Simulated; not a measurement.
# Simulated STM of 2 layers of LiF on Fe(100), part 3 of 3

What would an STM show on 2 layers of LiF on Fe(100) at several biases?

Plane-wave DFT, PBE-D3(BJ), built-in PAW (the session's first sound run).

So far, work function, upper face (eV): step 2 (relaxing the slab) 2.48.

### 3. Band densities for the images (continued)

Level of this step: plane-wave DFT, PBE-D3(BJ), built-in PAW; Tersoff-Hamann images.

Band density in the ca plane at fractional y = 0.000, with atoms of Fe and F and Li within 0.2 Å of it.

Ten steps, logarithmic in the rise over the least value, from '0' (0.00 Å⁻³) to '9' (0.68 Å⁻³), each cell a mean:
```
00001111136884111379731012100000000000000000
00001111224443111244421000000000000000000000
00001111111111101111211000000000000000000000
00001111110000000011111000000000000000000000
00001111111011000111111000000000000000000000
00001111122222101222221000000000000000000000
00001111235764111367631001000000000000000000
00001111137984111389831023200000000000000000
```
Columns run along c (16.0 Å, from fractional 0.23 to 0.84 of the cell), rows up along a (2.8 Å). Atoms in or near the plane, at fractional coordinates: Fe at (0.38, 0.00), Fe at (0.49, 0.00), F at (0.58, 0.00), Li at (0.66, 0.00).

By hand: a state at energy E under a flat barrier decays with κ = 0.512 √(barrier in eV) Å⁻¹. For the window at +0.05 V the mean barrier is 2.46 − (+0.03) = 2.44 eV, so κ = 0.80 Å⁻¹ for states at the zone centre; the fit gives 1.01 Å⁻¹. It is larger, as for states with momentum along the surface, which decay faster.

Over the biases and setpoints the corrugation runs from 0.013 to 0.19 Å.

### 4. The same run with other settings

A run with a changed input: it repeats the earlier run that gave the images with kpoints.mp_grid.grid from [22, 22, 1] to [5, 5, 1]; its output block differs too.

File input.yaml:

```yaml
crystal:
  lattice:
    - [2.84964033, 0.0, 0.0]
    - [0.0, 2.84964033, 0.0]
    - [0.0, 0.0, 25.92]
  atoms:
    - { symbol: Fe, position: [0.5, 0.5, 0.3279320988], spin: 2.5 }
    - { symbol: Fe, position: [0.0, 0.0, 0.3832947531], spin: 2.5 }
    - { symbol: Fe, position: [0.5, 0.5, 0.4399603853], spin: 2.5 }
    - { symbol: Fe, position: [0.0, 0.0, 0.4916875532], spin: 2.5 }
    - { symbol: F, position: [0.0, 0.0, 0.5816637208] }
    - { symbol: Li, position: [0.5, 0.5, 0.580375299] }
    - { symbol: F, position: [0.5, 0.5, 0.6599964678] }
    - { symbol: Li, position: [0.0, 0.0, 0.6575597689] }
magnetization:
  spin_polarized: true
kpoints:
  mp_grid: { grid: [5, 5, 1] }
hamiltonian:
  xc: pbe
  dispersion: d3bj
scf:
  occupations: { method: fermi_dirac, width: 0.05 }
  convergence: { dr2_threshold: 1.0e-09 }
  n_extra_bands: 18
efield:
  axis: 3
  dipole_correction: true
  ramp_position: 0.97
  ramp_width: 0.06
output:
  band_densities: [{ e_range: [-0.4, 0] }, { e_range: [0, 0.4] }]
  write_potential: true
  write_density: true
  volumetric_format: npy
basis:
  ecutwfc: "600 eV"
```

Launch:

```sh
$ dft run input.yaml --threads 4 --pin off --max-ram 6144MiB --backend cpu --events-out ev --progress --plain --runs-dir out
```

Numbers of over 12 decimals in the logs are rounded to 6 here.

Log:

```text
[...]
Crystal: 8 atoms, lattice volume = 210.482 Å³
Basis set: ecut = 600 eV, 7019 PW (Γ)
Bands: 60, of which v1, the nominal top of the filled ones, is band 42 counted from 1 (41 counted from 0)
Symmetry: 8 space group operations
k-points: 6 of 25
[...]
Starting moments: Σ|m| = 10 μB on 4 of 8 sites
[...]
SCF iter   1: F=—  HF=-19954.251104 eV  |F-HF|=—  |Δ(HF+E_count)|=         —  Δρ=5.61e-2 (↑3.66e-2 ↓5.61e-2)  dr2=1.48e1  dr2_m=2.56e0  M=10.781 μB ∫|m|=10.904 μB  β_m=1.00  ethr=3.10e-3  p=0.000 e·Å  D=2.65e-8 V/Å  ΔV_dip=-0.00 eV  dr2_dipole=1.01e0  V_vac-E_F(+/−)=7.45/7.45 eV  ⟨swp⟩=9.8  Hψ=3658  notcnv=0  defer=15
[...]
SCF iter  16: F=-19953.090746 eV  HF=-19953.090746 eV  |F-HF|=5.13e-10  |Δ(HF+E_count)|=  2.00e-10  Δρ=4.00e-7 (↑3.38e-7 ↓4.00e-7)  dr2=6.72e-10  dr2_m=6.59e-11  M=11.080 μB ∫|m|=11.552 μB  ethr=1.03e-12  p=0.069 e·Å  D=5.94e-2 V/Å  ΔV_dip=-1.54 eV  dr2_dipole=1.07e-11  V_vac-E_F(+/−)=2.50/4.03 eV  ⟨swp⟩=14.1  Hψ=3890  notcnv=0
[...]
SCF 1 converged in 16 iterations: F = -19953.090746 eV  dr2 = 6.72e-10
[...]
SCF converged after 16 iterations
Magnetization: 11.0799 μB (47.5400 up, 36.4600 down)
Absolute magnetization: 11.5526 μB (∫|ρ↑−ρ↓|, with the PAW one-centre terms)
[...]
Per-site moments (μB) at R_I (Å): [(2.980077, 1.020423), (2.566215, 1.020423), (2.492973, 0.998376), (2.877347, 0.962025), (0.025287, 0.811481), (-0.00122828, 0.831302), (0.000536046, 0.831596), (0.000585576, 0.811481)]
Free energy (F): -19953.090746 eV
[...]
Internal energy: -19953.041805 eV  (E = F + TS)
E sigma→0 (E₀):  -19953.066275 eV
Entropy (-TS):   -0.048941 eV (-6.118 meV/atom)
Fermi energy:    3.073975 eV
Dipole field:    D = 0.059372 V/Å  (p = 0.069061 e·Å, saw-weighted, corrected)
Work function:   Φ+ = 2.4955 eV   Φ− = 4.0344 eV
[...]
--- Band table (eV; the first three rows and the last of 12) ---
  k-point 0 ↑: bands = [... 38 lower, 1.1014, 1.1124, 1.2891, 1.2891, 1.4610, 1.7975, 1.9991, 2.4290, ... 14 higher]
  k-point 1 ↑: bands = [... 38 lower, 0.7795, 1.3188, 1.4755, 1.6040, 1.7104, 1.7703, 1.7945, 1.9622, ... 14 higher]
  k-point 2 ↑: bands = [... 38 lower, 1.1594, 1.4473, 1.6119, 1.6915, 1.7345, 1.7996, 1.8790, 2.3033, ... 14 higher]
  k-point 5 ↓: bands = [... 38 lower, 4.0912, 4.2529, 4.4783, 4.7567, 4.9275, 4.9758, 5.0739, 5.1158, ... 14 higher]
--- Band densities, each state counted as filled ---
  window                                       electrons  max residual (eV)  cut levels
  e_range: [-0.4, 0]                 0.680000 + 1.040000             2.8e-6           0
  e_range: [0, 0.4]                  0.160000 + 1.800000             5.9e-6           0
```

Wall time 12 s (4 threads of Intel Xeon at 2.60GHz (Ice Lake), shared host); peak memory 0.93 GiB.

```tsv
quantity	this run	earlier run	difference
work function, upper face (eV)	2.496	2.464	0.031
work function, lower face (eV)	4.034	3.922	0.11
dipole along the normal (e·Å)	0.06906	0.06542	0.0036
total moment (μB)	11.08	10.86	0.22
decay constant at -0.4 V (Å⁻¹)	0.9093	0.8960	0.013
corrugation at -0.4 V, setpoint from 3 Å (Å)	0.2775	0.1149	0.16
corrugation at -0.4 V, setpoint from 3 Å, polarised tip (Å)	0.3424	0.1159	0.23
decay constant at +0.4 V (Å⁻¹)	0.9204	0.9611	-0.041
corrugation at +0.4 V, setpoint from 3 Å (Å)	0.1832	0.1906	-0.0074
```

What moves beyond 0.01 in its unit (for the dipole 0.5 % and 5e-5 e·Å, for corrugations under 0.1 Å a tenth of their size): corrugation at -0.4 V, setpoint from 3 Å, polarised tip (+0.227 Å), corrugation at -0.4 V, setpoint from 3 Å (+0.163 Å), work function, lower face (+0.112 eV), total moment (+0.223 μB) and dipole along the normal (+0.00364 e·Å), among others.

The change shows in the results, which are not taken further.

### 5. Varying the input: scf.convergence.dr2_threshold = 1e-06

Another changed input: it repeats the earlier run that gave the images with scf.convergence.dr2_threshold from 1e-09 to 1e-06; its output block differs too.

input.yaml, as its differences from that of step 4:

```diff
@@ -17,3 +17,3 @@
 kpoints:
-  mp_grid: { grid: [5, 5, 1] }
+  mp_grid: { grid: [22, 22, 1] }
 hamiltonian:
@@ -23,3 +23,3 @@
   occupations: { method: fermi_dirac, width: 0.05 }
-  convergence: { dr2_threshold: 1.0e-09 }
+  convergence: { dr2_threshold: 1.0e-06 }
   n_extra_bands: 18
```

Log:

```text
[...]
Crystal: 8 atoms, lattice volume = 210.482 Å³
Basis set: ecut = 600 eV, 7019 PW (Γ)
Bands: 60, of which v1, the nominal top of the filled ones, is band 42 counted from 1 (41 counted from 0)
Symmetry: 8 space group operations
k-points: 78 of 484
[...]
Starting moments: Σ|m| = 10 μB on 4 of 8 sites
[...]
SCF iter   1: F=—  HF=-19954.208848 eV  |F-HF|=—  |Δ(HF+E_count)|=         —  Δρ=5.59e-2 (↑3.61e-2 ↓5.59e-2)  dr2=1.52e1  dr2_m=2.51e0  M=10.774 μB ∫|m|=10.900 μB  β_m=1.00  ethr=3.10e-3  p=0.000 e·Å  D=2.65e-8 V/Å  ΔV_dip=-0.00 eV  dr2_dipole=1.11e0  V_vac-E_F(+/−)=7.44/7.44 eV  ⟨swp⟩=10.2  Hψ=48840  notcnv=0  defer=345
[...]
SCF iter  12: F=-19953.052951 eV  HF=-19953.052951 eV  |F-HF|=3.09e-7  |Δ(HF+E_count)|=   5.50e-7  Δρ=7.28e-6 (↑6.71e-6 ↓7.28e-6)  dr2=3.61e-7  dr2_m=1.13e-8  M=10.857 μB ∫|m|=11.333 μB  ethr=3.55e-10  p=0.065 e·Å  D=5.63e-2 V/Å  ΔV_dip=-1.46 eV  dr2_dipole=4.10e-9  V_vac-E_F(+/−)=2.46/3.92 eV  ⟨swp⟩=14.0  Hψ=48714  notcnv=0
[...]
SCF 1 converged in 12 iterations: F = -19953.052951 eV  dr2 = 3.61e-7
[...]
SCF converged after 12 iterations
Magnetization: 10.8570 μB (47.4285 up, 36.5715 down)
Absolute magnetization: 11.3338 μB (∫|ρ↑−ρ↓|, with the PAW one-centre terms)
[...]
Per-site moments (μB) at R_I (Å): [(2.955530, 1.020423), (2.498033, 1.020423), (2.413864, 0.998376), (2.842585, 0.962025), (0.023217, 0.811481), (-0.00167921, 0.831302), (0.00045488, 0.831596), (0.000538788, 0.811481)]
Free energy (F): -19953.052951 eV
[...]
Internal energy: -19953.001945 eV  (E = F + TS)
E sigma→0 (E₀):  -19953.027448 eV
Entropy (-TS):   -0.051006 eV (-6.376 meV/atom)
Fermi energy:    3.122736 eV
Dipole field:    D = 0.056352 V/Å  (p = 0.065549 e·Å, saw-weighted, corrected)
Work function:   Φ+ = 2.4635 eV   Φ− = 3.9241 eV
[...]
--- Band table (eV; the first three rows and the last of 156) ---
  k-point 0 ↑: bands = [... 38 lower, 1.1210, 1.1658, 1.3468, 1.3468, 1.5151, 1.8555, 2.0516, 2.4860, ... 14 higher]
  k-point 1 ↑: bands = [... 38 lower, 1.0644, 1.1330, 1.3636, 1.4418, 1.5286, 1.8576, 2.0135, 2.4487, ... 14 higher]
  k-point 2 ↑: bands = [... 38 lower, 0.9187, 1.1690, 1.4090, 1.5638, 1.5761, 1.8598, 1.9344, 2.3546, ... 14 higher]
  k-point 77 ↓: bands = [... 38 lower, 4.4445, 4.6148, 5.0062, 5.0178, 5.0203, 5.0203, 5.1467, 5.1734, ... 14 higher]
--- Band densities, each state counted as filled ---
  window                                       electrons  max residual (eV)  cut levels
  e_range: [-0.4, 0]                 0.597107 + 1.154959             9.0e-5           0
  e_range: [0, 0.4]                  0.355372 + 1.880165             2.5e-4           0
```

Wall time 2 min (4 threads); peak memory 3.3 GiB; 7.5 min of CPU time.

This step gave:

- site moments: 2.956, 2.498, 2.414, 2.843, 0.02322, -0.001679, 4.55e-4, 5.39e-4 μB
- work function, upper face: 2.463 eV
- work function, lower face: 3.924 eV
- dipole along the normal: 0.06555 e·Å
- decay constant at +0.4 V: 0.9612 Å⁻¹
- step between the vacuum levels: -1.461 eV

Tip height over the top atom over a1 and a2. Constant current at the density 3.151e-07 e/Å^3, sample bias -0.4 V.

Ten even steps from '0' (2.94 Å) to '9' (3.05 Å):
```
000012233444544433221000
000112334455555443321100
001122344555555544322110
111223345566666554332211
222233455666766655433222
223334566777777766543332
333445667788888776654433
334455677888888877655443
444556778899999887765544
445566788999999988766554
445566788999999988766554
455567788999999988776555
445566788999999988766554
445566788999999988766554
444556778899999887765544
334455677888888877655443
333445667788888776654433
223334566777777766543332
222233455666766655433222
111223345566666554332211
001122344555555544322110
000112334455555443321100
000012233444544433221000
000012233444444433221000
```
Columns: a1 from 0 to 0.958; rows upwards: a2 from 0 to 0.958.

Tip height over the top atom over a1 and a2. Constant current at the density 3.850e-07 e/Å^3, sample bias -0.4 V, tip polarisation 0.4 along the up spin.

Values in Å, 12 rows by 16 columns, each cell a mean:
```
2.94 2.94 2.95 2.96 2.97 2.98 2.99 3.00 3.00 3.00 2.99 2.98 2.97 2.96 2.95 2.94
2.95 2.95 2.96 2.97 2.98 2.99 3.00 3.01 3.01 3.01 3.00 2.99 2.98 2.97 2.96 2.95
2.97 2.97 2.98 2.99 3.00 3.01 3.02 3.02 3.02 3.02 3.01 3.01 2.99 2.98 2.97 2.97
2.98 2.98 2.99 3.00 3.01 3.02 3.03 3.04 3.04 3.04 3.03 3.02 3.01 3.00 2.99 2.98
2.99 2.99 3.00 3.01 3.02 3.03 3.04 3.05 3.05 3.05 3.04 3.03 3.02 3.01 3.00 2.99
3.00 3.00 3.01 3.02 3.03 3.04 3.05 3.05 3.05 3.05 3.04 3.04 3.02 3.01 3.00 3.00
2.99 3.00 3.01 3.02 3.03 3.04 3.05 3.05 3.05 3.05 3.04 3.04 3.02 3.01 3.00 3.00
2.99 2.99 3.00 3.01 3.02 3.03 3.04 3.04 3.04 3.04 3.04 3.03 3.01 3.00 2.99 2.99
2.97 2.98 2.98 2.99 3.01 3.02 3.03 3.03 3.03 3.03 3.02 3.01 3.00 2.99 2.98 2.97
2.96 2.96 2.97 2.98 2.99 3.00 3.01 3.01 3.02 3.01 3.01 3.00 2.99 2.98 2.97 2.96
2.95 2.95 2.96 2.97 2.98 2.99 3.00 3.00 3.00 3.00 2.99 2.99 2.97 2.96 2.95 2.95
2.94 2.94 2.95 2.96 2.97 2.98 2.99 2.99 3.00 2.99 2.99 2.98 2.97 2.96 2.95 2.94
```
Columns: a1 from 0 to 0.958; rows upwards: a2 from 0 to 0.958.

Tip height over the top atom over a1 and a2. Constant current at the density 1.340e-07 e/Å^3, sample bias +0.4 V.

Ten even steps from '0' (2.90 Å) to '9' (3.09 Å):
```
000011233444444433211000
000112233444544433221100
001122334455555443322110
111223345556665554332211
112233455666666655433221
222334556677777665543322
233345567778887776554333
333455677888888877655433
344456678899999887665444
444556778999999987765544
444566788999999988766544
445566788999999988766554
444566788999999988766544
444556778999999987765544
344456678899999887665444
333455677888888877655433
233345567778887776554333
222334556677777665543322
112233455666666655433221
111223345556665554332211
001122334455555443322110
000112233444544433221100
000011233444444433211000
000011223344444332211000
```
Columns: a1 from 0 to 0.958; rows upwards: a2 from 0 to 0.958.

Tip height over the top atom over a1 and a2. Constant current at the density 1.220e-07 e/Å^3, sample bias +0.4 V, tip polarisation 0.4 along the up spin.

Values in Å, 12 rows by 16 columns, each cell a mean:
```
2.90 2.90 2.92 2.93 2.95 2.97 2.98 2.99 2.99 2.99 2.98 2.96 2.94 2.93 2.91 2.90
2.91 2.92 2.93 2.95 2.97 2.99 3.00 3.01 3.01 3.01 3.00 2.98 2.96 2.95 2.93 2.92
2.94 2.94 2.96 2.98 3.00 3.01 3.03 3.04 3.04 3.04 3.02 3.01 2.99 2.97 2.95 2.94
2.96 2.97 2.98 3.00 3.02 3.04 3.06 3.06 3.07 3.06 3.05 3.04 3.01 3.00 2.98 2.96
2.98 2.98 3.00 3.02 3.04 3.06 3.07 3.08 3.09 3.08 3.07 3.06 3.03 3.01 2.99 2.98
2.99 2.99 3.01 3.03 3.05 3.07 3.08 3.09 3.09 3.09 3.08 3.06 3.04 3.02 3.00 2.99
2.98 2.99 3.01 3.02 3.05 3.06 3.08 3.09 3.09 3.09 3.08 3.06 3.04 3.02 3.00 2.99
2.97 2.98 2.99 3.01 3.03 3.05 3.07 3.07 3.08 3.07 3.06 3.05 3.02 3.01 2.99 2.97
2.95 2.96 2.97 2.99 3.01 3.03 3.04 3.05 3.05 3.05 3.04 3.02 3.00 2.98 2.96 2.95
2.93 2.93 2.95 2.96 2.98 3.00 3.02 3.02 3.03 3.02 3.01 3.00 2.98 2.96 2.94 2.93
2.90 2.91 2.92 2.94 2.96 2.98 2.99 3.00 3.00 3.00 2.99 2.97 2.95 2.94 2.92 2.91
2.89 2.90 2.91 2.93 2.95 2.96 2.98 2.99 2.99 2.98 2.97 2.96 2.94 2.92 2.91 2.90
```
Columns: a1 from 0 to 0.958; rows upwards: a2 from 0 to 0.958.

```tsv
quantity	this run	earlier run	difference
work function, upper face (eV)	2.463	2.464	-9.5e-4
work function, lower face (eV)	3.924	3.922	0.0019
dipole along the normal (e·Å)	0.06555	0.06542	1.3e-4
total moment (μB)	10.86	10.86	-9.4e-5
decay constant at -0.4 V (Å⁻¹)	0.8960	0.8960	6.1e-6
corrugation at -0.4 V, setpoint from 3 Å (Å)	0.1149	0.1149	6.7e-6
corrugation at -0.4 V, setpoint from 3 Å, polarised tip (Å)	0.1159	0.1159	3.9e-6
decay constant at +0.4 V (Å⁻¹)	0.9612	0.9611	3.1e-5
corrugation at +0.4 V, setpoint from 3 Å (Å)	0.1906	0.1906	-2.8e-5
```

Nothing in the table moves by 0.01 in its unit (for the dipole 0.5 % and 5e-5 e·Å). The run took 12 SCF cycles against 16.

### 6. Results

- work function: 2.46 eV
- filled states, sample bias -0.05 V, setpoint the mean density at 3 Å: corrugation 0.098 Å, highest over Li
- filled states, sample bias -0.05 V, setpoint the mean density at 5 Å: corrugation 0.019 Å, highest over Li
- filled states, sample bias -0.4 V, setpoint the mean density at 3 Å: corrugation 0.11 Å, highest over F
- filled states, sample bias -0.4 V, setpoint the mean density at 5 Å: corrugation 0.015 Å, highest over F
- filled states, sample bias -1.2 V, setpoint the mean density at 3 Å: corrugation 0.11 Å, highest over F
- filled states, sample bias -1.2 V, setpoint the mean density at 5 Å: corrugation 0.015 Å, highest over F
- empty states, sample bias +0.05 V, setpoint the mean density at 3 Å: corrugation 0.13 Å, highest over F
- empty states, sample bias +0.05 V, setpoint the mean density at 5 Å: corrugation 0.033 Å, highest over F
- empty states, sample bias +0.4 V, setpoint the mean density at 3 Å: corrugation 0.19 Å, highest over F
- empty states, sample bias +0.4 V, setpoint the mean density at 5 Å: corrugation 0.037 Å, highest over F
- empty states, sample bias +1.2 V, setpoint the mean density at 3 Å: corrugation 0.037 Å, highest over F
- empty states, sample bias +1.2 V, setpoint the mean density at 5 Å: corrugation 0.013 Å, highest over F

In words: The bright spots lie over Li or, by bias and height, over F in the filled states and over F in the empty states, with corrugations from 0.013 to 0.19 Å. Between 3 and 5 Å the density falls as exp(−2κz) with κ from 0.59 to 1.01 Å⁻¹, so the current drops by a factor of 3.2 to 7.6 per ångström. A spin-polarised tip changes the corrugation; over all biases run the largest change is from 0.098 to 0.12 Å. Windows of 0.1 eV or less hold few states of the mesh, so their images are sensitive to sampling. The Tersoff-Hamann model takes an s-wave tip and leaves out forces between tip and sample. The metal is strained in the plane to fit the layer, and one registry was run. The magnetic order is the one reached from the typed start; other orders were not compared.

[Logs are printed without paths, hosts, clocks, repeated set-up lines and the standing remarks that a program may print on its own settings, such as how far it seeks lower states.]

[Hosts, paths, dates, database ids (printed as entryN), source tags and the programs' standing remarks are cut or masked in the printed files.]
